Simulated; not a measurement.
## NaMgBr3 (model cell, started as cubic perovskite with Mg in the octahedra): phonon inputs changed

Aim: a phonon run on NaMgBr3 (model cell, started as cubic perovskite with Mg in the octahedra) at the usual settings, then tests of other inputs against it.

Method: DFT PBE, scalar-relativistic, plane waves, PAW.

The structure was built from a prototype and need not be the compound's stable phase.

### 1. Set-up

It takes space group Pm-3m (No. 221, cubic). Conventional cell: a = 5.313 Å, b = 5.313 Å, c = 5.313 Å, α = 90.00°, β = 90.00°, γ = 90.00°. Nearest to Na lie 12 Br at 3.76 Å. Mg has 6 Br at 2.66 Å nearest. Br has 2 Mg at 2.66 Å and 4 Na at 3.76 Å nearest. Farther neighbours and most contacts between anions are not listed.

### 2. Zone-centre response

The cell comes from relaxations at this level that are not shown. The zone centre comes first: it holds the modes that light can see, as far as symmetry allows. The response to a homogeneous field gives the Born charges and the dielectric tensor.

File input.yaml:

```yaml
crystal:
  lattice:
    - [5.3131069714, 0.0, 0.0]
    - [0.0, 5.3131069714, 0.0]
    - [0.0, 0.0, 5.3131069714]
  atoms:
    - { symbol: Na, position: [0.0, 0.0, 0.0] }
    - { symbol: Mg, position: [0.5, 0.5, 0.5] }
    - { symbol: Br, position: [0.5, 0.5, 0.0] }
    - { symbol: Br, position: [0.5, 0.0, 0.5] }
    - { symbol: Br, position: [0.0, 0.5, 0.5] }
kpoints:
  mp_grid: { grid: [4, 4, 4] }
hamiltonian:
  xc: pbe
scf:
  occupations: { method: fixed }
output:
  eigenvalues: true
phonons:
  method: dfpt
  dielectric: true
  rigid_motions: translations
```

Started as:

```sh
dft run input.yaml --threads 4 --pin off --max-ram 14336MiB --backend cpu --events-out ev --progress --plain --runs-dir out
```

Numbers of over 12 decimals in the logs are rounded to 6 here.

The log of the run:

```text
Engine: dft, aarch64-unknown-linux-gnu
Pseudopotentials: kind: paw
Pseudopotential: Na, paw, valence charge 9, recommended cutoff 420 eV (normal), Na.paw
Pseudopotential: Mg, paw, valence charge 10, recommended cutoff 420 eV (normal), Mg.paw
Pseudopotential: Br, paw, valence charge 7, recommended cutoff 420 eV (normal), Br.paw
Functional definition: PBE
  parameter kappa = 0.804
  parameter beta = 0.066725
  exchange = pbe_x(kappa = kappa, mu = beta*pi^2/3)
  correlation = pbe_c(beta = beta)
Crystal: 5 atoms, lattice volume = 149.984 Å³
Basis set: ecut = 420 eV, 2945 PW (Γ), exchange–correlation on 72×72×72 points (8 copies of the dense FFT grid, shifted against one another)
Bands: 25, of which v1, the nominal top of the filled ones, is band 20 counted from 1 (19 counted from 0)
Symmetry: 48 space group operations
k-points: 30 of 64 (irreducible under 2 space group operations, time reversal used)
Non-local potential: Na, projectors of the file, l = 0: 3, l = 1: 2, l = 2: 1
Non-local potential: Mg, projectors of the file, l = 0: 3, l = 1: 2, l = 2: 1
Non-local potential: Br, projectors of the file, l = 0: 2, l = 1: 2, l = 2: 2
PAW form: soft (Blöchl's): semilocal exchange-correlation on the pseudo side does not see the compensation charge
PAW one-centre angular grid: Na, 110 points (default); XC on 64 Gauss nodes
PAW one-centre angular grid: Mg, 110 points (default); XC on 64 Gauss nodes
PAW one-centre angular grid: Br, 110 points (default); XC on 64 Gauss nodes
Initial density: superposition of atomic densities (neutral atoms: chi_scale 0, normalization atom), corrected by the library's trained network
Initial wavefunctions: pseudopotential atomic-orbital guess
Functional: x = pbe(κ = 0.804, μ = 0.219515), c = pbe(β = 0.066725)
SCF iter   1: F=—  HF=-11766.626869 eV  |F-HF|=—  |Δ(HF+E_count)|=         —  Δρ=5.11e-4  dr2=9.98e-4  ethr=1.77e-3  ⟨swp⟩=7.0  Hψ=3423  notcnv=0  defer=80
preconditioner: auto → Resta (q_TF=auto, 2.189 Å⁻¹)  ε∞=2.9  [insulator: Δε(μ)=2.756 eV  Ē_g=10.681 eV  n_scr=26 (ndim 8)  ℏωp=14.9 eV  f_vac=0.116  ε∞_Penn≈2.9]
SCF iter   2: F=—  HF=-11766.626423 eV  |F-HF|=—  |Δ(HF+E_count)|=   4.46e-4  Δρ=2.59e-4  dr2=3.39e-4  ethr=2.49e-6  ⟨swp⟩=2.5  Hψ=1642  notcnv=0  defer=88
SCF iter   3: F=—  HF=-11766.626442 eV  |F-HF|=—  |Δ(HF+E_count)|=   1.96e-5  Δρ=1.07e-4  dr2=3.23e-5  ethr=8.48e-7  ⟨swp⟩=2.0  Hψ=1052  notcnv=0  defer=82
SCF iter   4: F=—  HF=-11766.626440 eV  |F-HF|=—  |Δ(HF+E_count)|=   2.91e-6  Δρ=2.91e-5  dr2=3.55e-6  ethr=8.08e-8  ⟨swp⟩=2.2  Hψ=1131  notcnv=0  defer=75
SCF iter   5: F=—  HF=-11766.626440 eV  |F-HF|=—  |Δ(HF+E_count)|=   2.77e-7  Δρ=1.00e-5  dr2=1.22e-7  ethr=8.88e-9  ⟨swp⟩=2.4  Hψ=1171  notcnv=0  defer=71
SCF iter   6: F=—  HF=-11766.626440 eV  |F-HF|=—  |Δ(HF+E_count)|=   3.37e-8  Δρ=3.73e-6  dr2=1.51e-8  ethr=3.05e-10  ⟨swp⟩=2.0  Hψ=1209  notcnv=0  defer=71
SCF iter   7: F=—  HF=-11766.626440 eV  |F-HF|=—  |Δ(HF+E_count)|=   1.23e-8  Δρ=6.93e-7  dr2=8.59e-10  ethr=3.78e-11  ⟨swp⟩=2.0  Hψ=1274  notcnv=0  defer=71
SCF iter   8: F=-11766.626440 eV  HF=-11766.626440 eV  |F-HF|=1.27e-11  |Δ(HF+E_count)|=  4.06e-10  Δρ=2.04e-7  dr2=6.04e-11  ethr=1.00e-12  ⟨swp⟩=14.9  Hψ=5503  notcnv=0
SCF 1 converged in 8 iterations: F = -11766.626440 eV  dr2 = 6.04e-11
  greatest PAW one-centre occupation: 1.000 electrons in one spin orbital (limit 2), on the Mg atom at site 1 (counted from 0), in its partial waves of l = 0
DFPT response loops at Γ: preconditioner auto → none (the input reference at scf.mixing.eps_inf says where Resta's filter doesn't serve); β = 0.50; Broyden in place of MSR1
── the response to a field inside a basis, on 4×4×4 k-points: an SCF that follows is theirs, and a resumed run solves both again ──
Bands: 21, of which v1, the nominal top of the filled ones, is band 20 counted from 1 (19 counted from 0)
k-points: 4 of 64
Initial density: handed on by an earlier stage of this run
Initial wavefunctions: pseudopotential atomic-orbital guess (no wavefunctions were taken with the density)
Eigensolver: Dense (4 Hₖ)
SCF iter   1: F=—  HF=-11766.618640 eV  |F-HF|=—  |Δ(HF+E_count)|=         —  Δρ=7.10e-5  dr2=1.60e-6  ethr=1.00e-1
preconditioner: auto → Resta (q_TF=auto, 2.189 Å⁻¹)  ε∞=3.7  [insulator: Δε(μ)=3.596 eV  Ē_g=9.097 eV  n_scr=26 (ndim 8)  ℏωp=14.9 eV  f_vac=0.106  ε∞_Penn≈3.7]
SCF iter   2: F=—  HF=-11766.618646 eV  |F-HF|=—  |Δ(HF+E_count)|=   6.27e-6  Δρ=3.72e-5  dr2=4.99e-7  ethr=3.99e-9
SCF iter   3: F=-11766.618649 eV  HF=-11766.618649 eV  |F-HF|=1.17e-8  |Δ(HF+E_count)|=   2.64e-6  Δρ=3.67e-6  dr2=1.08e-8  ethr=1.25e-9
SCF 1 converged in 3 iterations: F = -11766.618649 eV  dr2 = 1.08e-8
DFPT response loops at Γ: mixed as the last ones told, above
WARN: field response: ε∞ stands inside a basis, on 4×4×4 points; the force constants stand on the 4×4×4 k-mesh, whose period is 12.53 times the interband length at k = (0.0000, 0.0000, 0.0000), direct gap 3.277 eV, under 14: take them and everything formed from them as unconverged, and compare with a denser kpoints.mp_grid
SCF converged after 8 iterations
Free energy (F): -11766.626440 eV
Harris-Foulkes:  -11766.626440 eV  (|F-HF|=1.27e-11)
Internal energy: -11766.626440 eV  (E = F + TS)
E sigma→0 (E₀):  -11766.626440 eV
Fermi energy:    1.941206 eV
--- Per-component energies (eV) ---
  E_band       = -676.560790
  E_kinetic    = 598.399368
  E_local      = -3978.789353  (includes V_loc(G=0)·N_el)
  E_nonlocal   = 420.964990
  E_hartree    = 1393.316421
  E_xc         = -862.761487
  E_vxc        = -399.799109  (∫ρ·V_xc dr)
  E_paw        = -7295.980230  (= ΣΔE_a)
  E_vpaw       = -103.969323  (= ΣTr[D̂ρ^β])
  E_aug_tail   = 0.000007  (compensation charges beyond the density's cutoff)
  E_ewald      = -2041.776156
  E_smearing   = -0.000000  (= −TS)
  E_closure    = 0.000000  (closes the sum)
  Σ components = -11766.626440   (vs F -11766.626440, Δ=0.00e0)
--- Band table (eV; the first three rows and the last of 30) ---
  k-point 0: bands = [... 16 lower, 1.1466, 1.4161, 1.4161, 1.4161, 4.6935, 5.1501, 8.9902, 8.9902, ... 1 higher]
  k-point 1: bands = [... 16 lower, 0.9565, 1.0370, 1.3383, 1.3383, 5.6229, 5.8479, 8.6408, 9.1949, ... 1 higher]
  k-point 2: bands = [... 16 lower, 0.6811, 0.9338, 1.3236, 1.3236, 6.9325, 6.9746, 7.5070, 9.4786, ... 1 higher]
  k-point 29: bands = [... 16 lower, 0.8385, 1.9412, 1.9412, 1.9412, 5.8272, 7.7971, 7.7971, 7.7971, ... 1 higher]
--- Phonons (Γ-DFPT): 4 representative perturbations + reference, on 30 of 64 k-points (Σ response iterations 12) ---
  k mesh reduced under 2 symmetry operations, with k and −k counted as one. Each operation leaves every solved perturbation unchanged. A smaller set is not considered because the run solves the response to a homogeneous field
  ASR residual: 3.678e-4 → 0.000e0 eV/Å²; symmetrization residual: 4.613e-6 eV/Å²
  ASR residual per site (eV/Å²): 3.68e-4 1.55e-4 1.41e-4 1.41e-4 1.41e-4
  Γ frequencies (cm⁻¹): -78.87 -78.87 -78.87 0.00 0.00 0.00 24.95 24.95 24.95 84.53 84.53 84.53 202.97 202.97 202.97
  ε∞ (high-frequency dielectric tensor):
        3.154339     0.000000     0.000000
        0.000000     3.154339     0.000000
        0.000000     0.000000     3.154339
  softest optical mode at Γ: -78.87 cm⁻¹; the repairs (sum rule, projections) moved no ω² at Γ by more than (2.27 cm⁻¹)²
  Born effective charges Z* (e; rows j = field, columns β = displacement):
    site 0:
         1.36612   -0.00000   -0.00000
        -0.00000    1.36612    0.00000
        -0.00000    0.00000    1.36612
    site 1:
         2.43552   -0.00000    0.00000
        -0.00000    2.43552    0.00000
        -0.00000    0.00000    2.43552
    site 2:
        -0.85137    0.00000   -0.00000
        -0.00000   -0.85137    0.00000
        -0.00000    0.00000   -2.09890
    site 3:
        -0.85137    0.00000    0.00000
         0.00000   -2.09890    0.00000
         0.00000    0.00000   -0.85137
    site 4:
        -2.09890   -0.00000   -0.00000
        -0.00000   -0.85137    0.00000
        -0.00000    0.00000   -0.85137
  Z* charge neutrality: 1.922e-3 e pre-enforcement
  solved inside a basis spanned on kpoints, on 4×4×4 k-points, its susceptibility summed on 8×8×8: ε∞ is read to err by 6.6e-3, Z* by 1.1e-2 e (field_mesh: kpoints solves on kpoints); Z* is corrected for what the basis lacks
  optical modes at Γ without the LO–TO term, one row a degenerate level:
      ω (cm⁻¹)  modes    IR ((D/Å)²/amu)
        -78.87      3             7.8238
         24.95      3             0.0000
         84.53      3             2.0281
        202.97      3            17.7300
  optical modes at Γ + LO–TO along q̂ = [1.0000, 0.0000, 0.0000]:
      ω (cm⁻¹)  modes    IR ((D/Å)²/amu)
        -78.87      2             5.2158
        -21.40      1             0.5254
         24.95      3             0.0000
         84.53      2             1.3521
         99.33      1             0.4584
        202.97      2            11.8200
        272.32      1             8.2102
  optical modes at Γ + LO–TO along q̂ = [0.0000, 1.0000, 0.0000]:
      ω (cm⁻¹)  modes    IR ((D/Å)²/amu)
        -78.87      2             5.2158
        -21.40      1             0.5254
         24.95      3             0.0000
         84.53      2             1.3521
         99.33      1             0.4584
        202.97      2            11.8200
        272.32      1             8.2102
  optical modes at Γ + LO–TO along q̂ = [0.0000, 0.0000, 1.0000]:
      ω (cm⁻¹)  modes    IR ((D/Å)²/amu)
        -78.87      2             5.2158
        -21.40      1             0.5254
         24.95      3             0.0000
         84.53      2             1.3521
         99.33      1             0.4584
        202.97      2            11.8200
        272.32      1             8.2102
```

Wall time 20 s (4 threads of Arm Neoverse V2, shared host); peak memory 0.8 GiB.

Reading the cycles: dr2 is the Hartree energy of the density residual (eV), the measure of convergence; HF is the Harris–Foulkes estimate of the energy, which meets the free energy F at convergence.

A gap read on the k-mesh alone can miss the band edges.

Numbers from this step:

| Quantity | Value |
| --- | --- |
| gap on the k-mesh | 2.752 eV |
| volume per atom | 30.00 Å³ |
| sum-rule residual before enforcement | 3.68e-4 eV/Å² |
| miss of the charge sum rule | 0.001922 e |
| estimated error of the dielectric tensor | 0.006634 |
| estimated error of the Born charges | 0.01136 e |
| point group | m-3m |
| highest optical mode at the zone centre (no LO-TO term) | 203.0 cm⁻¹ |
| lowest optical zone-centre mode | -78.87 cm⁻¹ |
| mean high-frequency dielectric constant | 3.154 |
| largest Born charge (third of the trace) | 2.436 e |
| top of the zone-centre spectrum with the field | 272.3 cm⁻¹ |

Without the LO-TO term. Patterns of degenerate modes are one choice out of their space. The modes at Γ (shares of kinetic energy by element, %) (negative means imaginary):

```tsv
mode	frequency (cm⁻¹)	symmetry	Na %	Mg %	Br %
1	-78.9	T1u	89	0	11
2	-78.9	T1u	89	0	11
3	-78.9	T1u	89	0	11
4	0.0	acoustic	8	8	84
5	0.0	acoustic	8	8	84
6	0.0	acoustic	8	8	84
7	24.9	T2u	0	0	100
8	24.9	T2u	0	0	100
9	24.9	T2u	0	0	100
10	84.5	T1u	3	33	64
11	84.5	T1u	3	33	64
12	84.5	T1u	3	33	64
13	203.0	T1u	0	59	41
14	203.0	T1u	0	59	41
15	203.0	T1u	0	59	41
```

Displacements in mode 1 (-78.9 cm⁻¹), the largest set to 1:
```
Na1  1.00 -0.08 -0.13
Mg2  0.02  0.00  0.00
Br3 -0.13  0.01  0.00
Br4 -0.13  0.00  0.02
Br5 -0.03  0.01  0.02
```

Displacements in mode 15 (203.0 cm⁻¹), the largest set to 1:
```
Na1  0.00  0.00  0.00
Mg2  1.00  0.00  0.00
Br3  0.07  0.00  0.00
Br4  0.07  0.00  0.00
Br5 -0.45  0.00  0.00
```

Before it was imposed, the acoustic sum rule was missed by 3.7e-4 eV/Å² and the charge sum rule by 0.0019 e. Small misses are needed for a sound result but don't prove that mesh and cutoff are converged. The lowest optical mode is imaginary, 78.9i cm⁻¹, so the energy falls along it.

The log warns of the k mesh: “the force constants stand on the 4×4×4 k-mesh, whose period is 12.53 times the interband length at k = (0.0000, 0.0000, 0.0000), direct gap 3.277 eV, under 14: take them and everything formed from them as unconverged”.

### 3. The dispersion

Stability and thermal properties need the whole zone. Linear response on a 2×2×2 q mesh gives force constants as far as a supercell of that size would, and the tensors from the zone-centre run are typed in so that the long-range dipole term is interpolated apart.

input.yaml, the sections that differ from step 2:

```yaml
phonons:
  method: dfpt
  qmesh: [2, 2, 2]
  temperatures: { t_max: 1000, t_step: 50 }
  qpath:
    path:
      - [[0.0, 0.0, 0.0], [0.0, 0.5, 0.0], [0.5, 0.5, 0.0], [0.0, 0.0, 0.0], [0.5, 0.5, 0.5], [0.0, 0.5, 0.0]]
      - [[0.5, 0.5, 0.5], [0.5, 0.5, 0.0]]
    npoints: 10
  non_analytic_term:
    high_frequency_dielectric_tensor: [[3.1543, 0.0, 0.0], [0.0, 3.1543, 0.0], [0.0, 0.0, 3.1543]]
    born_effective_charges:
      - { species: Na, tensor: [[1.3661, 0.0, 0.0], [0.0, 1.3661, 0.0], [0.0, 0.0, 1.3661]] }
      - { species: Mg, tensor: [[2.4355, 0.0, 0.0], [0.0, 2.4355, 0.0], [0.0, 0.0, 2.4355]] }
      - { species: Br, tensor: [[-0.8514, 0.0, 0.0], [0.0, -0.8514, 0.0], [0.0, 0.0, -2.0989]] }
      - { species: Br, tensor: [[-0.8514, 0.0, 0.0], [0.0, -2.0989, 0.0], [0.0, 0.0, -0.8514]] }
      - { species: Br, tensor: [[-2.0989, 0.0, 0.0], [0.0, -0.8514, 0.0], [0.0, 0.0, -0.8514]] }
    source: "zone-centre run at this cell"
# crystal, kpoints, hamiltonian, scf, output: as in step 2
```

The log of the run:

```text
[...]
Crystal: 5 atoms, lattice volume = 149.984 Å³
Basis set: ecut = 420 eV, 2945 PW (Γ), exchange–correlation on 72×72×72 points (8 copies of the dense FFT grid, shifted against one another)
Bands: 25, of which v1, the nominal top of the filled ones, is band 20 counted from 1 (19 counted from 0)
Symmetry: 48 space group operations
k-points: 10 of 64
[...]
SCF iter   1: F=—  HF=-11766.626827 eV  |F-HF|=—  |Δ(HF+E_count)|=         —  Δρ=5.11e-4  dr2=9.98e-4  ethr=1.77e-3  ⟨swp⟩=6.9  Hψ=1131  notcnv=0  defer=26
[...]
SCF iter   9: F=-11766.626440 eV  HF=-11766.626440 eV  |F-HF|=7.28e-12  |Δ(HF+E_count)|=  1.46e-11  Δρ=5.48e-8  dr2=4.84e-12  ethr=1.00e-12  ⟨swp⟩=13.7  Hψ=1645  notcnv=0
SCF 1 converged in 9 iterations: F = -11766.626440 eV  dr2 = 4.84e-12
[...]
NSCF: frozen V_eff on 10 k-points
[...]
DFPT response loops at q = (0, 0, 0) (fractional): preconditioner auto → none (the input reference at scf.mixing.eps_inf says where Resta's filter doesn't serve); β = 0.50; Broyden in place of MSR1
[...]
SCF converged after 9 iterations
Free energy (F): -11766.626440 eV
[...]
Internal energy: -11766.626440 eV  (E = F + TS)
E sigma→0 (E₀):  -11766.626440 eV
Fermi energy:    1.941206 eV
[...]
--- Band table (eV; the first three rows and the last of 10) ---
  k-point 0: bands = [... 16 lower, 1.1466, 1.4161, 1.4161, 1.4161, 4.6935, 5.1501, 8.9902, 8.9902, ... 1 higher]
  k-point 1: bands = [... 16 lower, 0.9565, 1.0370, 1.3383, 1.3383, 5.6229, 5.8479, 8.6408, 9.1949, ... 1 higher]
  k-point 2: bands = [... 16 lower, 0.6811, 0.9338, 1.3236, 1.3236, 6.9325, 6.9746, 7.5070, 9.4786, ... 1 higher]
  k-point 9: bands = [... 16 lower, 0.8385, 1.9412, 1.9412, 1.9412, 5.8272, 7.7971, 7.7971, 7.7971, ... 1 higher]
--- Phonons (Γ-DFPT): 4 representative perturbations + reference (Σ response iterations 12) ---
  ASR residual: 1.288e-4 → 0.000e0 eV/Å²; symmetrization residual: 4.860e-6 eV/Å²
  ASR residual per site (eV/Å²): 1.73e-5 1.29e-4 3.87e-5 3.87e-5 3.87e-5
[...]
--- Phonons (arbitrary-q DFPT): 4 irreducible q on the 2×2×2 mesh ---
  q = [0.0000, 0.0000, 0.0000] (star 1, of the zone-centre solve; hermiticity 1.80e-6, symmetrization 9.17e-13): -78.87 -78.87 -78.87 -0.00 0.00 0.00 24.95 24.95 24.95 84.53 84.53 84.53 202.97 202.97 202.97
  q = [0.0000, 0.0000, -0.5000] (star 3, 9 solved perturbations in 216 linear systems a pass and spin channel, the states on 27 of 64 k-point pairs; hermiticity 9.58e-7, symmetrization 2.01e-8): -73.21 -73.21 11.53 11.53 31.69 50.15 50.15 56.88 63.02 86.34 86.34 163.87 202.29 202.29 240.36
[...]
sum rule: each row above includes the acoustic sum rule's correction from the zone centre's row sums; it moved no ω² by more than (1.20 cm⁻¹)²
  mesh force constants: q→R imaginary residual 4.19e-18; ASR residual 1.288e-4 → 0.000e0 eV/Å²; symmetrization residual 7.105e-15 eV/Å²
  interpolated dispersion: 63 rows × 15 modes
  density of states and harmonic sums: on the 12×12×12 q-mesh, interpolated from the force constants of a 2×2×2 supercell (with the dipole–dipole term of supplied tensors)
  largest difference from the sums on the solved wave vectors: F 2.24e-1 eV, S 2.87e-4 and C_V 6.90e-5 eV/K
  zero-point energy: 0.078925 eV/cell   skipped modes (ω ≤ 0): 369, of them read as no rigid motion or as one in doubt: 366 (4.482e0 modes/cell left out, lowest -78.87 cm⁻¹)   left out of the sums: 2.99e-1 of the cell's modes: C_V's classical limit lies that fraction below 3 k_B per atom; for a crystal, a wire or a layer, F and S can be off by more, and a phonons.interpolated_qmesh denser along its periods is the remedy for the sampling
```

It took 47 s on 4 threads; peak memory 0.68 GiB; 3 min of CPU time.

This step gave:

```
sum-rule residual before enforcement                    : 1.29e-4 eV/Å²
lowest frequency on the path                            : -78.87 cm⁻¹
highest frequency on the path or at a solved wavevector : 272.3 cm⁻¹
lowest mode on the q mesh (acoustic modes at Γ apart)   : -78.87 cm⁻¹
```

Frequencies (cm⁻¹) solved at each irreducible wavevector; negative means imaginary. Frequencies by wavevector, by row:

```tsv
q in reciprocal lattice units	star	mode 1	mode 2	mode 3	mode 4	mode 13	mode 14	mode 15
0 0 0	1	-78.9	-78.9	-78.9	0	203	203	203
0 0 -0.5	3	-73.2	-73.2	11.5	11.5	202.3	202.3	240.4
0 -0.5 -0.5	3	-67.9	-67.9	-64.9	-57.8	201.8	248.6	248.6
-0.5 -0.5 -0.5	1	-74.3	-74.3	-74.3	-58	253.3	253.3	253.3
```

Symmetry leaves 4 wavevectors to solve. The lowest mode among them, the acoustic zeros apart, lies at Γ and is imaginary, 78.9i cm⁻¹, so the energy falls along it.

(Part 1 of 2 ends here.)

[Logs are printed without paths, hosts, clocks, repeated set-up lines and the standing remarks that a program may print on its own settings, such as how far it seeks lower states.]

[Hosts, paths, dates, database ids (printed as entryN), source tags and the programs' standing remarks are cut or masked in the printed files.]
